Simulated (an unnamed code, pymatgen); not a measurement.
**Powder patterns of LaRuS₃ with pymatgen**

Aim: the powder lines of LaRuS3, from the structure by a short script. A made-up structure: cell and coordinates come from a PBEsol relaxation of a made-up starting structure.

Library: pymatgen 2026.9.24; kinematic powder neutron diffraction, constant wavelength, bound coherent scattering lengths of natural elements, Lorentz factor 1/(sin² θ cos θ), nuclear scattering alone.

## Run 1: neutrons of λ = 1.225 Å

File sample.cif:

```cif
data_sample
_cell_length_a 4.60143
_cell_length_b 4.60143
_cell_length_c 4.60143
_cell_angle_alpha 90.0000
_cell_angle_beta 90.0000
_cell_angle_gamma 90.0000
_space_group_name_H-M_alt 'Pm-3m'
_space_group_IT_number 221
loop_
_space_group_symop_operation_xyz
  'x,y,z'
  '-x,-y,-z'
  '-y,x,z'
  'y,-x,-z'
  '-x,-y,z'
  'x,y,-z'
  'y,-x,z'
  '-y,x,-z'
  'x,-y,-z'
  '-x,y,z'
  '-y,-x,-z'
  'y,x,z'
  '-x,y,-z'
  'x,-y,z'
  'y,x,-z'
  '-y,-x,z'
  'z,x,y'
  '-z,-x,-y'
  'z,-y,x'
  '-z,y,-x'
  'z,-x,-y'
  '-z,x,y'
  'z,y,-x'
  '-z,-y,x'
  '-z,x,-y'
  'z,-x,y'
  '-z,-y,-x'
  'z,y,x'
  '-z,-x,y'
  'z,x,-y'
  '-z,y,x'
  'z,-y,-x'
  'y,z,x'
  '-y,-z,-x'
  'x,z,-y'
  '-x,-z,y'
  '-y,z,-x'
  'y,-z,x'
  '-x,z,y'
  'x,-z,-y'
  '-y,-z,x'
  'y,z,-x'
  '-x,-z,-y'
  'x,z,y'
  'y,-z,-x'
  '-y,z,x'
  'x,-z,y'
  '-x,z,-y'
loop_
_atom_site_label
_atom_site_type_symbol
_atom_site_fract_x
_atom_site_fract_y
_atom_site_fract_z
_atom_site_occupancy
  La1 La 0.000000 0.000000 0.000000 1
  Ru1 Ru 0.500000 0.500000 0.500000 1
  S1 S 0.500000 0.000000 0.500000 1
```

File run.py:

```python
from pymatgen.analysis.diffraction.neutron import NDCalculator
from pymatgen.core import Structure

s = Structure.from_file("sample.cif")
print(s.composition.formula, "|", len(s), "sites | density %.3f g/cm^3" % s.density)
calc = NDCalculator(wavelength=1.225, debye_waller_factors={"La": 0.87, "Ru": 0.89, "S": 1.22})
pat = calc.get_pattern(s, two_theta_range=(0, 90))
from math import pi
print("  2theta        Q        d        I  hkl")
for tt, d, i, hkls in zip(pat.x, pat.d_hkls, pat.y, pat.hkls):
    if i >= 1:
        print(f"{tt:8.3f} {2 * pi / d:8.4f} {d:8.4f} {i:8.2f}  " + " ".join("(" + " ".join(map(str, h["hkl"])) + ")x%d" % h["multiplicity"] for h in hkls))
```

```console
$ python run.py
```

```text
La1 Ru1 S3 | 5 sites | density 5.730 g/cm^3
  2theta        Q        d        I  hkl
  15.299   1.3655   4.6014     1.72  (1 0 0)x6
  21.701   1.9311   3.2537   100.00  (1 1 0)x12
  26.659   2.3651   2.6566    26.44  (1 1 1)x8
  30.879   2.7310   2.3007    88.42  (2 0 0)x6
  34.632   3.0533   2.0578     1.23  (2 1 0)x24
  38.059   3.3447   1.8785    64.20  (2 1 1)x24
  44.233   3.8622   1.6269    83.71  (2 2 0)x12
  49.787   4.3180   1.4551    37.21  (3 1 0)x24
  52.397   4.5288   1.3874    18.84  (3 1 1)x24
  54.917   4.7302   1.3283    35.35  (2 2 2)x8
  59.743   5.1092   1.2298    51.53  (3 2 1)x48
  64.341   5.4619   1.1504    18.97  (4 0 0)x6
  68.769   5.7933   1.0846    29.27  (3 3 0)x12 (4 1 1)x24
  70.932   5.9520   1.0556     9.65  (3 3 1)x24
  73.067   6.1066   1.0289    58.21  (4 2 0)x24
  77.268   6.4047   0.9810    15.63  (3 3 2)x24
  81.401   6.6895   0.9393    46.80  (4 2 2)x24
  85.490   6.9626   0.9024    39.08  (5 1 0)x24 (4 3 1)x48
  87.524   7.0953   0.8855     8.21  (3 3 3)x8 (5 1 1)x24
```

Run time: 1.5 s on 4 threads of Arm Neoverse V1, on a shared host, peak memory 0.16 GiB.

19 lines are printed; the strongest is 110 at 21.70° (d = 3.254 Å).

**Reading.** The cell of run 1 is cubic, Pm-3m. In the true structure no condition holds for general hkl: the lattice is primitive. The space group sets no further condition on zones or rows. Absences alone leave P23, Pm-3, P432, P-43m and Pm-3m; intensities must choose among them.

[Logs are printed without paths, hosts, clocks, repeated set-up lines and the standing remarks that a program may print on its own settings, such as how far it seeks lower states.]

[A formula made up here can match a known compound.]
